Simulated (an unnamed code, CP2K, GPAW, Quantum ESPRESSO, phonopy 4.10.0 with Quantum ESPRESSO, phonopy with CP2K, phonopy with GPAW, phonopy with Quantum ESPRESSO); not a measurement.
## LiCaBr3 (Pm-3m): modes at Γ in several programs

Wanted: relaxed cell and Γ modes of LiCaBr3 (Pm-3m), from more than one program.

Method: DFT LDA, scalar-relativistic, plane waves, PseudoDojo norm-conserving pseudopotentials (first level), in Quantum ESPRESSO 7.5.

The structure was built from a prototype and need not be the compound's stable phase.

### 1. The structure

Symmetry: Pm-3m, No. 221, cubic system. The conventional cell has a = 5.802 Å, b = 5.802 Å, c = 5.802 Å, α = 90.00°, β = 90.00°, γ = 90.00°. Nearest to Li lie 12 Br at 4.10 Å. Nearest to Ca lie 6 Br at 2.90 Å. Nearest to Br lie 2 Ca at 2.90 Å. Farther neighbours and most contacts between anions are not listed.

### 2. A first look

A cheap run with smearing and empty bands tells whether the crystal has a gap, which sets the smearing width and the k meshes later on.

This step: DFT LDA, scalar-relativistic, plane waves, PAW; PAW set soft_1 (unnamed code).

Contents of input.yaml:

```yaml
crystal:
  lattice:
    - [5.8016, 0.0, 0.0]
    - [0.0, 5.8016, 0.0]
    - [0.0, 0.0, 5.8016]
  atoms:
    - { symbol: Li, position: [0.0, 0.0, 0.0] }
    - { symbol: Ca, position: [0.5, 0.5, 0.5] }
    - { symbol: Br, position: [0.5, 0.5, 0.0] }
    - { symbol: Br, position: [0.5, 0.0, 0.5] }
    - { symbol: Br, position: [0.0, 0.5, 0.5] }
kpoints:
  mp_grid: { grid: [4, 4, 4] }
hamiltonian:
  xc: lda
  pseudopotentials: { kind: paw, paw: { folder: soft_1 }, xc_functional: pbe }
scf:
  occupations: { method: gaussian, width: 0.1 }
output:
  forces: true
  stress: true
  eigenvalues: true
```

Launch:

```
dft run input.yaml --threads 4 --pin off --max-ram 9216MiB --backend cpu --events-out ev --progress --plain --runs-dir out
```

Numbers of over 12 decimals in the logs are rounded to 6 here.

What it wrote:

```text
Engine: dft, x86_64-unknown-linux-gnu
Pseudopotentials: kind: paw
Pseudopotential: Li, paw, valence charge 3, recommended cutoff 420 eV (normal), soft_1/Li.paw
Pseudopotential: Ca, paw, valence charge 10, recommended cutoff 420 eV (normal), soft_1/Ca.paw
Pseudopotential: Br, paw, valence charge 7, recommended cutoff 420 eV (normal), soft_1/Br.paw
Functional definition: SPW92
  exchange = slater_x
  correlation = pw_c
Crystal: 5 atoms, lattice volume = 195.274 Å³
Basis set: ecut = 420 eV, 3791 PW (Γ)
Bands: 22, of which v1, the nominal top of the filled ones, is band 17 counted from 1 (16 counted from 0)
Symmetry: 48 space group operations
Space group: Pm-3m (ITA 221), of the structure as read, at distance tolerance 5.8e-5 Å
k-points: 10 of 64
Non-local potential: Li, projectors of the file, l = 0: 3, l = 1: 2, l = 2: 1
Non-local potential: Ca, projectors of the file, l = 0: 3, l = 1: 2, l = 2: 2
[...]
Σ components = -10063.210313   (vs F -10063.210313, Δ=0.00e0)
--- Forces (eV/Å), atoms counted from 1 ---
  atom   1  Li     0.00000000     0.00000000     0.00000000
  atom   2  Ca     0.00000000     0.00000000    -0.00000000
  atom   3  Br    -0.00000000    -0.00000000    -0.00000000
  atom   4  Br    -0.00000000    -0.00000000    -0.00000000
  atom   5  Br     0.00000000     0.00000000     0.00000000
  max |Σ_I F_I| component: 3.68e-29 eV/Å
--- Stress (GPa, compression-positive) ---
       -2.985124      -0.000000       0.000000
        0.000000      -2.985124       0.000000
        0.000000       0.000000      -2.985124
  P = ⅓ Tr σ = -2.9851 GPa (-29.851 kbar)
--- Band table (eV; the first three rows and the last of 10) ---
  k-point 0: bands = [... 13 lower, -0.4863, -0.3047, -0.3047, -0.3047, 2.8554, 4.6623, 4.6623, 4.6623]
  k-point 1: bands = [... 13 lower, -0.6294, -0.5468, -0.3525, -0.3525, 3.3706, 4.6966, 5.0551, 5.0551]
  k-point 2: bands = [... 13 lower, -0.8441, -0.6048, -0.3592, -0.3592, 4.3039, 4.5186, 4.7322, 5.4803]
  k-point 9: bands = [... 13 lower, -1.3285, 0.0316, 0.0316, 0.0316, 3.7633, 6.1529, 6.1529, 6.1529]
[key lines of the parts left out:]
SCF converged after 9 iterations
Free energy (F): -10063.210313 eV
Fermi energy:    1.446611 eV
```

The job ended after 2.9 s (4 threads of Intel Xeon at 2.50GHz (Skylake/Cascade Lake), shared host; peak memory 0.44 GiB).

Numbers from this step:

* pressure: -2.985 GPa
* gap on the k-mesh: 2.824 eV
* volume per atom: 39.05 Å³

A gap of 2.8 eV opens on this mesh, so the crystal is taken as an insulator; the start stands at -3.0 GPa.

### 3. Relaxing the cell, Quantum ESPRESSO LDA

A level has its own equilibrium cell, which is sought here; levels that aren't relaxed below take the first one's cell. Plane waves with PseudoDojo NC potentials: the basis doesn't move with the atoms and converges with the cutoff.

This step: DFT LDA, scalar-relativistic, plane waves, PseudoDojo norm-conserving pseudopotentials (Quantum ESPRESSO 7.5).

Contents of relax.py:

```python
import os
import numpy as np
from ase.io import read, write
from ase.calculators.espresso import Espresso, EspressoProfile
from ase.constraints import FixSymmetry
from ase.optimize import BFGS
from ase.filters import FrechetCellFilter

def calculator(label):
    return Espresso(profile=EspressoProfile(command='mpirun -n 4 pw.x -nk 4', pseudo_dir=os.path.abspath('pseudo')), directory=label,
                    pseudopotentials={'Li': 'Li.upf', 'Ca': 'Ca.upf', 'Br': 'Br.upf'}, kpts=(4, 4, 4),
                    input_data=dict(ecutwfc=77.0, ecutrho=308.0, occupations='smearing', smearing='gaussian', degauss=0.002, conv_thr=1e-10,
                                    mixing_beta=0.7, electron_maxstep=200, tprnfor=True, tstress=True))

atoms = read('POSCAR')
atoms.set_constraint(FixSymmetry(atoms, symprec=1e-3))
atoms.calc = calculator('relax')
opt = BFGS(FrechetCellFilter(atoms), trajectory='relax.traj')
if not opt.run(fmax=0.002, steps=80):
    raise RuntimeError('relaxation not converged')
print('cell', atoms.cell.cellpar().round(4), 'volume per atom', round(atoms.get_volume() / len(atoms), 4))
```

Contents of POSCAR:

```
Li Ca Br
 1.0000000000000000
     5.8015999999999996    0.0000000000000000    0.0000000000000000
     0.0000000000000000    5.8015999999999996    0.0000000000000000
     0.0000000000000000    0.0000000000000000    5.8015999999999996
 Li  Ca  Br 
   1   1   3
Direct
  0.0000000000000000  0.0000000000000000  0.0000000000000000
  0.5000000000000000  0.5000000000000000  0.5000000000000000
  0.5000000000000000  0.5000000000000000  0.0000000000000000
  0.5000000000000000  0.0000000000000000  0.5000000000000000
  0.0000000000000000  0.5000000000000000  0.5000000000000000
```

Launch:

```
python relax.py
```

What it wrote:

```text
[clock times left out]
Step          Energy          fmax
BFGS:    0    -2541.806124        0.730650
BFGS:    1    -2541.828673        0.709911
BFGS:    2    -2542.119500        0.234035
BFGS:    3    -2542.145977        0.061554
BFGS:    4    -2542.147759        0.003740
BFGS:    5    -2542.147764        0.000060
cell [ 5.4752  5.4752  5.4752 90.     90.     90.    ] volume per atom 32.8276
```

Hardware: 4 MPI ranks.

Step by step:

| step | energy less that of the first step (eV) | volume (Å³) |
| --- | --- | --- |
| 1 | 0.0000 | 195.27 |
| 2 | -0.0225 | 194.05 |
| 3 | -0.3134 | 172.11 |
| 4 | -0.3399 | 162.25 |
| 5 | -0.3416 | 164.25 |
| 6 | -0.3416 | 164.14 |

| conventional cell, symmetrised | before | after | change |
| --- | --- | --- | --- |
| a (Å) | 5.802 | 5.475 | -5.6 % |
| b (Å) | 5.802 | 5.475 | -5.6 % |
| c (Å) | 5.802 | 5.475 | -5.6 % |
| volume (Å³/atom) | 39.05 | 32.83 | -15.9 % |

The relaxed structure:

```
Li Ca Br
1.0
     5.47524    0.00000    0.00000
     0.00000    5.47524    0.00000
     0.00000    0.00000    5.47524
Li Ca Br
1 1 3
Direct
  0.00000 0.00000 0.00000
  0.50000 0.50000 0.50000
  0.50000 0.50000 0.00000
  0.50000 0.00000 0.50000
  0.00000 0.50000 0.50000
```

Worked out from the results:

- volume per atom: 32.83 Å³

The cutoff is raised for this step, since the stress converges more slowly than the forces and a low one would shrink the cell.

### 4. Displaced cells, Quantum ESPRESSO LDA (own cell)

At the zone centre all cells move alike, so single atoms of the unit cell are moved, by 0.02 Å along the few directions that symmetry leaves unlike.

Contents of forces.py:

```python
import os
import numpy as np
from ase.io import read, write
from ase.calculators.espresso import Espresso, EspressoProfile
from glob import glob

def calculator(label):
    return Espresso(profile=EspressoProfile(command='mpirun -n 4 pw.x -nk 4', pseudo_dir=os.path.abspath('pseudo')), directory=label,
                    pseudopotentials={'Li': 'Li.upf', 'Ca': 'Ca.upf', 'Br': 'Br.upf'}, kpts=(4, 4, 4),
                    input_data=dict(ecutwfc=66.0, ecutrho=264.0, occupations='smearing', smearing='gaussian', degauss=0.002, conv_thr=1e-10,
                                    mixing_beta=0.7, electron_maxstep=200, tprnfor=True, tstress=False))

forces = []
for name in sorted(glob('POSCAR-*')):
    atoms = read(name, format='vasp')
    atoms.calc = calculator(name.replace('POSCAR', 'disp'))
    forces.append(atoms.get_forces())
    print(name, 'energy', round(atoms.get_potential_energy(), 6), 'eV  largest force', round(float(abs(forces[-1]).max()), 5), 'eV/A', flush=True)
np.save('forces.npy', np.array(forces))
```

Contents of POSCAR:

```
Li Ca Br
 1.0000000000000000
     5.4752400000000030    0.0000000000000000    0.0000000000000000
     0.0000000000000000    5.4752400000000030    0.0000000000000000
     0.0000000000000000    0.0000000000000000    5.4752400000000030
 Li  Ca  Br 
   1   1   3
Direct
  0.0000000000000000  0.0000000000000000  0.0000000000000000
  0.5000000000000000  0.5000000000000000  0.5000000000000000
  0.5000000000000000  0.5000000000000000  0.0000000000000000
  0.5000000000000000  0.0000000000000000  0.5000000000000000
  0.0000000000000000  0.5000000000000000  0.5000000000000000
```

Contents of displace.py:

```python
import phonopy
from phonopy.interface.calculator import read_crystal_structure, write_supercells_with_displacements

cell, info = read_crystal_structure('POSCAR', interface_mode='vasp')
ph = phonopy.Phonopy(cell, supercell_matrix=[1, 1, 1], primitive_matrix='P')
ph.generate_displacements(distance=0.02)
write_supercells_with_displacements('vasp', ph.supercell, ph.supercells_with_displacements)
ph.save('phonopy_disp.yaml')
print(len(ph.supercells_with_displacements), 'displaced supercells of', len(ph.supercell), 'atoms')
```

Launch:

```
python displace.py
python forces.py
```

What it wrote:

```text
POSCAR-001 energy -2542.144844 eV  largest force 0.01405 eV/A
POSCAR-002 energy -2542.143587 eV  largest force 0.11964 eV/A
POSCAR-003 energy -2542.143951 eV  largest force 0.10744 eV/A
```

The largest force components lie between 0.014 and 0.12 eV/Å.

### 5. From forces to phonons, Quantum ESPRESSO LDA (own cell)

Forces over shifts give the constants, symmetry fills in the rest, and the drift of the forces is removed so that the acoustic modes vanish at Γ.

Contents of phonons.py:

```python
import numpy as np
import phonopy

ph = phonopy.load('phonopy_disp.yaml', produce_fc=False, is_nac=False)
f = np.load('forces.npy')
ph.forces = f - f.mean(axis=1, keepdims=True)
ph.produce_force_constants()
ph.symmetrize_force_constants()
ph.run_qpoints([[0, 0, 0]])
print('THz', np.round(ph.qpoints.frequencies[0], 3))
ph.set_irreps([0, 0, 0], degeneracy_tolerance=0.05)
ph.show_irreps()
```

Launch:

```
python phonons.py
```

What it wrote:

```text
THz [-5.119 -5.119 -5.119 -0.897 -0.897 -0.897 -0.    -0.     0.     1.985
  1.985  1.985  7.431  7.431  7.431]

-------------------------------
  Irreducible representations
-------------------------------
q-point: [0. 0. 0.]
Point group: m-3m
Point group at q-point: m-3m

Original rotation matrices:

     1         2         3         4         5         6
 --------  --------  --------  --------  --------  --------
  1  0  0  -1  0  0   0 -1  0   0  1  0  -1  0  0   1  0  0
  0  1  0   0 -1  0   1  0  0  -1  0  0   0 -1  0   0  1  0
  0  0  1   0  0 -1   0  0  1   0  0 -1   0  0  1   0  0 -1

     7         8         9        10        11        12
 --------  --------  --------  --------  --------  --------
  0  1  0   0 -1  0   1  0  0  -1  0  0   0 -1  0   0  1  0
 -1  0  0   1  0  0   0 -1  0   0  1  0  -1  0  0   1  0  0
  0  0  1   0  0 -1   0  0 -1   0  0  1   0  0 -1   0  0  1

    13        14        15        16        17        18
 --------  --------  --------  --------  --------  --------
 -1  0  0   1  0  0   0  1  0   0 -1  0   0  0  1   0  0 -1
  0  1  0   0 -1  0   1  0  0  -1  0  0   1  0  0  -1  0  0
  0  0 -1   0  0  1   0  0 -1   0  0  1   0  1  0   0 -1  0

    19        20        21        22        23        24
 --------  --------  --------  --------  --------  --------
  0  0  1   0  0 -1   0  0  1   0  0 -1   0  0  1   0  0 -1
  0 -1  0   0  1  0  -1  0  0   1  0  0   0  1  0   0 -1  0
  1  0  0  -1  0  0   0 -1  0   0  1  0  -1  0  0   1  0  0

    25        26        27        28        29        30
 --------  --------  --------  --------  --------  --------
  0  0 -1   0  0  1   0  0 -1   0  0  1   0  0 -1   0  0  1
  1  0  0  -1  0  0   0 -1  0   0  1  0  -1  0  0   1  0  0
  0 -1  0   0  1  0  -1  0  0   1  0  0   0  1  0   0 -1  0

    31        32        33        34        35        36
 --------  --------  --------  --------  --------  --------
  0  0 -1   0  0  1   0  1  0   0 -1  0   1  0  0  -1  0  0
[...]
37        38        39        40        41        42
 --------  --------  --------  --------  --------  --------
[...]
43        44        45        46        47        48
 --------  --------  --------  --------  --------  --------
[...]
Transformation matrix:

 1.000  0.000  0.000
 0.000  1.000  0.000
 0.000  0.000  1.000

Rotation matrices after transformation matrix:

     E         i        C4        S4       C4^2       sgh
 --------  --------  --------  --------  --------  --------
[...]
C4        S4       C4^2       sgh       C2        sgd
 --------  --------  --------  --------  --------  --------
[...]
C4^2       sgh       C2        sgd       C3        S6
 --------  --------  --------  --------  --------  --------
[...]
C2        sgd       C3        S6        C4        S4
 --------  --------  --------  --------  --------  --------
[...]
C3        S6        C2        sgd       C3        S6
 --------  --------  --------  --------  --------  --------
[...]
C4        S4        C3        S6        C4        S4
 --------  --------  --------  --------  --------  --------
[...]
0  1  0   0 -1  0   0  0  1   0  0 -1   0  0  1   0  0 -1
  1  0  0  -1  0  0   1  0  0  -1  0  0   0 -1  0   0  1  0

    C3        S6        C2        sgd       C3        S6
 --------  --------  --------  --------  --------  --------
  0 -1  0   0  1  0  -1  0  0   1  0  0   0 -1  0   0  1  0
  0  0  1   0  0 -1   0  0  1   0  0 -1   0  0 -1   0  0  1
 -1  0  0   1  0  0   0  1  0   0 -1  0   1  0  0  -1  0  0

    C2        sgd       C3        S6        C4        S4
 --------  --------  --------  --------  --------  --------
 -1  0  0   1  0  0   0  1  0   0 -1  0   1  0  0  -1  0  0
  0  0 -1   0  0  1   0  0 -1   0  0  1   0  0 -1   0  0  1
  0 -1  0   0  1  0  -1  0  0   1  0  0   0  1  0   0 -1  0

Character table:

  1 (  -5.119): T1u
    ( 3,   0.0) ( 3, 180.0) ( 1,   0.0) ( 1, 180.0) ( 1, 180.0) ( 1,   0.0)
    ( 1,   0.0) ( 1, 180.0) ( 1, 180.0) ( 1,   0.0) ( 1, 180.0) ( 1,   0.0)
    ( 1, 180.0) ( 1,   0.0) ( 1, 180.0) ( 1,   0.0) ( 0,   0.0) ( 0,   0.0)
    ( 1, 180.0) ( 1,   0.0) ( 0,   0.0) ( 0,   0.0) ( 1,   0.0) ( 1, 180.0)
    ( 0,   0.0) ( 0,   0.0) ( 1, 180.0) ( 1,   0.0) ( 0,   0.0) ( 0,   0.0)
    ( 1,   0.0) ( 1, 180.0) ( 0,   0.0) ( 0,   0.0) ( 1,   0.0) ( 1, 180.0)
    ( 0,   0.0) ( 0,   0.0) ( 1, 180.0) ( 1,   0.0) ( 0,   0.0) ( 0,   0.0)
    ( 1, 180.0) ( 1,   0.0) ( 0,   0.0) ( 0,   0.0) ( 1,   0.0) ( 1, 180.0)

  4 (  -0.897): T2u
    ( 3,   0.0) ( 3, 180.0) ( 1, 180.0) ( 1,   0.0) ( 1, 180.0) ( 1,   0.0)
    ( 1, 180.0) ( 1,   0.0) ( 1, 180.0) ( 1,   0.0) ( 1,   0.0) ( 1, 180.0)
    ( 1, 180.0) ( 1,   0.0) ( 1,   0.0) ( 1, 180.0) ( 0,   0.0) ( 0,   0.0)
    ( 1,   0.0) ( 1, 180.0) ( 0,   0.0) ( 0,   0.0) ( 1, 180.0) ( 1,   0.0)
    ( 0,   0.0) ( 0,   0.0) ( 1,   0.0) ( 1, 180.0) ( 0,   0.0) ( 0,   0.0)
    ( 1, 180.0) ( 1,   0.0) ( 0,   0.0) ( 0,   0.0) ( 1, 180.0) ( 1,   0.0)
    ( 0,   0.0) ( 0,   0.0) ( 1,   0.0) ( 1, 180.0) ( 0,   0.0) ( 0,   0.0)
    ( 1,   0.0) ( 1, 180.0) ( 0,   0.0) ( 0,   0.0) ( 1, 180.0) ( 1,   0.0)

  7 (   0.000): T1u
[...]
10 (   1.985): T1u
[...]
13 (   7.431): T1u
    ( 3,   0.0) ( 3, 180.0) ( 1,   0.0) ( 1, 180.0) ( 1, 180.0) ( 1,   0.0)
    ( 1,   0.0) ( 1, 180.0) ( 1, 180.0) ( 1,   0.0) ( 1, 180.0) ( 1,   0.0)
    ( 1, 180.0) ( 1,   0.0) ( 1, 180.0) ( 1,   0.0) ( 0,   0.0) ( 0,   0.0)
    ( 1, 180.0) ( 1,   0.0) ( 0,   0.0) ( 0,   0.0) ( 1,   0.0) ( 1, 180.0)
    ( 0,   0.0) ( 0,   0.0) ( 1, 180.0) ( 1,   0.0) ( 0,   0.0) ( 0,   0.0)
    ( 1,   0.0) ( 1, 180.0) ( 0,   0.0) ( 0,   0.0) ( 1,   0.0) ( 1, 180.0)
    ( 0,   0.0) ( 0,   0.0) ( 1, 180.0) ( 1,   0.0) ( 0,   0.0) ( 0,   0.0)
    ( 1, 180.0) ( 1,   0.0) ( 0,   0.0) ( 0,   0.0) ( 1,   0.0) ( 1, 180.0)
```

Numbers from this step:

| Quantity | Value |
| --- | --- |
| highest optical zone-centre mode (no LO-TO term) | 247.9 cm⁻¹ |
| lowest optical zone-centre mode | -170.8 cm⁻¹ |

No LO-TO term; unit eigenvectors of the mass-weighted matrix. Modes at Γ, with each element's share of the kinetic energy (negative means imaginary):

| mode | frequency (cm⁻¹) | symmetry | Li % | Ca % | Br % |
| --- | --- | --- | --- | --- | --- |
| 1 | -170.8 | T1u | 95 | 0 | 5 |
| 2 | -170.8 | T1u | 95 | 0 | 5 |
| 3 | -170.8 | T1u | 95 | 0 | 5 |
| 4 | -29.9 | T2u | 0 | 0 | 100 |
| 5 | -29.9 | T2u | 0 | 0 | 100 |
| 6 | -29.9 | T2u | 0 | 0 | 100 |
| 7 | 0.0 | T1u | 2 | 14 | 84 |
| 8 | 0.0 | T1u | 2 | 14 | 84 |
| 9 | 0.0 | T1u | 2 | 14 | 84 |
| 10 | 66.2 | T1u | 3 | 26 | 71 |
| 11 | 66.2 | T1u | 3 | 26 | 71 |
| 12 | 66.2 | T1u | 3 | 26 | 71 |
| 13 | 247.9 | T1u | 0 | 60 | 40 |
| 14 | 247.9 | T1u | 0 | 60 | 40 |
| 15 | 247.9 | T1u | 0 | 60 | 40 |

Displacements in mode 3 (-170.8 cm⁻¹), the largest set to 1:
```
Li1  0.00  0.52  1.00
Ca2  0.00  0.01  0.01
Br3  0.00 -0.03  0.00
Br4  0.00  0.00 -0.05
Br5  0.00 -0.03 -0.05
```

Displacements in mode 13 (247.9 cm⁻¹), the largest set to 1:
```
Li1  0.00  0.01  0.01
Ca2  0.00  1.00  1.00
Br3  0.00  0.04 -0.58
Br4  0.00 -0.58  0.04
Br5  0.00  0.04  0.04
```

The lowest optical mode at Γ is imaginary, 171i cm⁻¹.

### 6. The level's own cell, GPAW LDA

A level has its own equilibrium cell, which is sought here; levels that aren't relaxed below take the first one's cell. Plane waves don't move with the atoms and converge with the cutoff; the PAW setups add fixed atomic parts.

This step: DFT LDA, scalar-relativistic, plane waves, GPAW PAW setups (GPAW 26.7.0).

Contents of relax.py:

```python
import os
import numpy as np
from ase.io import read, write
from gpaw import GPAW, PW, FermiDirac
from ase.constraints import FixSymmetry
from ase.optimize import BFGS
from ase.filters import FrechetCellFilter

def calculator(label):
    return GPAW(mode=PW(850), xc='LDA', kpts={'size': (4, 4, 4), 'gamma': True}, occupations=FermiDirac(0.01),
                convergence={'forces': 1e-4, 'density': 1e-7}, maxiter=200, txt=label + '.txt')

atoms = read('POSCAR')
atoms.set_constraint(FixSymmetry(atoms, symprec=1e-3))
atoms.calc = calculator('relax')
opt = BFGS(FrechetCellFilter(atoms), trajectory='relax.traj')
if not opt.run(fmax=0.002, steps=80):
    raise RuntimeError('relaxation not converged')
print('cell', atoms.cell.cellpar().round(4), 'volume per atom', round(atoms.get_volume() / len(atoms), 4))
```

POSCAR is that of step 4.

Launch:

```
mpirun -n 4 gpaw python relax.py
```

What it wrote:

```text
[clock times left out]
Step          Energy          fmax
BFGS:    0      -18.446738        0.036013
BFGS:    1      -18.446792        0.034362
BFGS:    2      -18.447371        0.000296
cell [ 5.4875  5.4875  5.4875 90.     90.     90.    ] volume per atom 33.0494
cell [ 5.4875  5.4875  5.4875 90.     90.     90.    ] volume per atom 33.0494
cell [ 5.4875  5.4875  5.4875 90.     90.     90.    ] volume per atom 33.0494
cell [ 5.4875  5.4875  5.4875 90.     90.     90.    ] volume per atom 33.0494
```

Relaxation path:

| step | energy less that of the first step (eV) | volume (Å³) |
| --- | --- | --- |
| 1 | 0.0000 | 164.14 |
| 2 | -0.0001 | 164.19 |
| 3 | -0.0006 | 165.25 |

| conventional cell, symmetrised | before | after | change |
| --- | --- | --- | --- |
| a (Å) | 5.475 | 5.488 | +0.2 % |
| b (Å) | 5.475 | 5.488 | +0.2 % |
| c (Å) | 5.475 | 5.488 | +0.2 % |
| volume (Å³/atom) | 32.83 | 33.05 | +0.7 % |

Final coordinates:

```cif
data_structure
_symmetry_space_group_name_H-M 'P 1'
_symmetry_Int_Tables_number 1
_cell_length_a 5.4875
_cell_length_b 5.4875
_cell_length_c 5.4875
_cell_angle_alpha 90.000
_cell_angle_beta 90.000
_cell_angle_gamma 90.000
_cell_volume 165.25
loop_
_atom_site_label
_atom_site_type_symbol
_atom_site_fract_x
_atom_site_fract_y
_atom_site_fract_z
_atom_site_occupancy
Li1 Li 0.00000 0.00000 0.00000 1
Ca2 Ca 0.50000 0.50000 0.50000 1
Br3 Br 0.50000 0.50000 0.00000 1
Br4 Br 0.50000 0.00000 0.50000 1
Br5 Br 0.00000 0.50000 0.50000 1
```

Numbers from this step:

```
volume per atom : 33.05 Å³
```

Its volume is 0.7 % above that of the first level. The cutoff is raised for this step, since the stress converges more slowly than the forces and a low one would shrink the cell.

(Continued in part 2 of 2.)

[Host names and launcher messages were left out of these logs when they were recorded.]

[Logs are printed without paths, hosts, clocks, repeated set-up lines and the standing remarks that a program may print on its own settings, such as how far it seeks lower states.]

[Hosts, paths, dates, database ids (printed as entryN), source tags and the programs' standing remarks are cut or masked in the printed files.]
